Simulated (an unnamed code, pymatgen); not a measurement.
**HfCo5: diffraction from a script**

Aim: the powder lines of HfCo5, from the structure by a short script. The structure is made up (other elements in a known structure type) and was relaxed with DFT (PBE) in that symmetry; it need not be stable.

Library: pymatgen 2026.9.24; kinematic powder neutron diffraction, constant wavelength, bound coherent scattering lengths of natural elements, Lorentz factor 1/(sin² θ cos θ), nuclear scattering alone.

## Run 1: neutrons of λ = 1.5402 Å

File POSCAR:

```
sample
1.0
    4.7398339200     0.0000000000     0.0000000000
   -2.3699169600     4.1048165900     0.0000000000
    0.0000000000     0.0000000000     3.9635650800
Hf Co
1 5
Direct
0.00000000 0.00000000 0.00000000
0.00000000 0.50000000 0.50000000
0.50000000 0.50000000 0.50000000
0.50000000 0.00000000 0.50000000
0.66666667 0.33333333 0.00000000
0.33333333 0.66666667 0.00000000
```

File run.py:

```python
from pymatgen.analysis.diffraction.neutron import NDCalculator
from pymatgen.core import Structure

s = Structure.from_file("POSCAR")
print(s.composition.formula, "|", len(s), "sites | density %.3f g/cm^3" % s.density)
calc = NDCalculator(wavelength=1.5402)
pat = calc.get_pattern(s, two_theta_range=(5, 120))
from math import pi
print("  2theta        Q        d        I  hkl")
for tt, d, i, hkls in zip(pat.x, pat.d_hkls, pat.y, pat.hkls):
    if i >= 2:
        print(f"{tt:8.3f} {2 * pi / d:8.4f} {d:8.4f} {i:8.2f}  " + " ".join("(" + " ".join(map(str, h["hkl"])) + ")x%d" % h["multiplicity"] for h in hkls))
```

```console
$ python run.py
```

```text
Hf1 Co5 | 6 sites | density 10.189 g/cm^3
  2theta        Q        d        I  hkl
  21.627   1.5307   4.1048     6.17  (1 0 -1 0)x6
  22.407   1.5852   3.9636     7.04  (0 0 0 1)x2
  31.339   2.2036   2.8513    48.67  (1 0 -1 1)x12
  37.925   2.6512   2.3699    29.97  (2 -1 -1 0)x6
  44.076   3.0614   2.0524    35.51  (2 0 -2 0)x6
  44.495   3.0890   2.0340   100.00  (2 -1 -1 1)x12
  45.734   3.1705   1.9818    28.04  (0 0 0 2)x2
  51.127   3.5206   1.7847     2.54  (1 0 -1 2)x12
  60.869   4.1329   1.5203    27.06  (2 -1 -1 2)x12
  64.422   4.3490   1.4447    28.44  (3 -1 -2 1)x24
  65.391   4.4073   1.4256    37.75  (2 0 -2 2)x12
  68.503   4.5921   1.3683    11.43  (3 0 -3 0)x6
  73.085   4.8580   1.2934    46.58  (3 0 -3 1)x12
  75.517   4.9960   1.2576    11.53  (1 0 -1 3)x12
  78.157   5.1432   1.2216     2.77  (3 -1 -2 2)x24
  81.068   5.3025   1.1850    36.46  (4 -2 -2 0)x6
  83.725   5.4448   1.1540    40.00  (2 -1 -1 3)x12
  85.425   5.5343   1.1353     4.63  (4 -2 -2 1)x12
  86.305   5.5802   1.1260    17.54  (3 0 -3 2)x12
  89.463   5.7421   1.0942    19.43  (4 -1 -3 1)x24
  97.256   6.1227   1.0262    12.45  (4 0 -4 0)x6
  98.438   6.1780   1.0170    62.50  (4 -2 -2 2)x12
  99.920   6.2464   1.0059    18.13  (3 -1 -2 3)x24
 102.006   6.3409   0.9909    10.26  (0 0 0 4)x2
 102.540   6.3648   0.9872     2.24  (4 -1 -3 2)x24
 108.243   6.6109   0.9504    34.48  (3 0 -3 3)x12
 114.393   6.8578   0.9162    17.86  (5 -2 -3 1)x24
 114.784   6.8729   0.9142    15.65  (2 -1 -1 4)x12
 115.360   6.8949   0.9113    24.28  (4 0 -4 2)x12
 118.573   7.0145   0.8957    15.86  (5 -1 -4 0)x12
 119.314   7.0413   0.8923    24.64  (2 0 -2 4)x12
```

It took 0.92 s on 4 threads of AMD EPYC 9R45 (Zen 5), on a shared host, peak memory 0.17 GiB.

31 lines are printed; the strongest is 111 at 44.49° (d = 2.034 Å).

**Reading.** The cell of run 1 is hexagonal, P6/mmm. In the true structure no condition holds for general hkl: the lattice is primitive. The space group sets no further condition on zones or rows. Absences alone leave P3, P-3, P312, P321, P3m1, P31m, P-31m, P-3m1, P6, P-6, P6/m, P622, P6mm, P-6m2, P-62m and P6/mmm; intensities must choose among them. pymatgen writes hexagonal indices with four numbers and prints one member of each family of equal d, which need not be the member that the centring allows; its multiplicities count absent members too.

[Logs are printed without paths, hosts, clocks, repeated set-up lines and the standing remarks that a program may print on its own settings, such as how far it seeks lower states.]

[A formula made up here can match a known compound.]
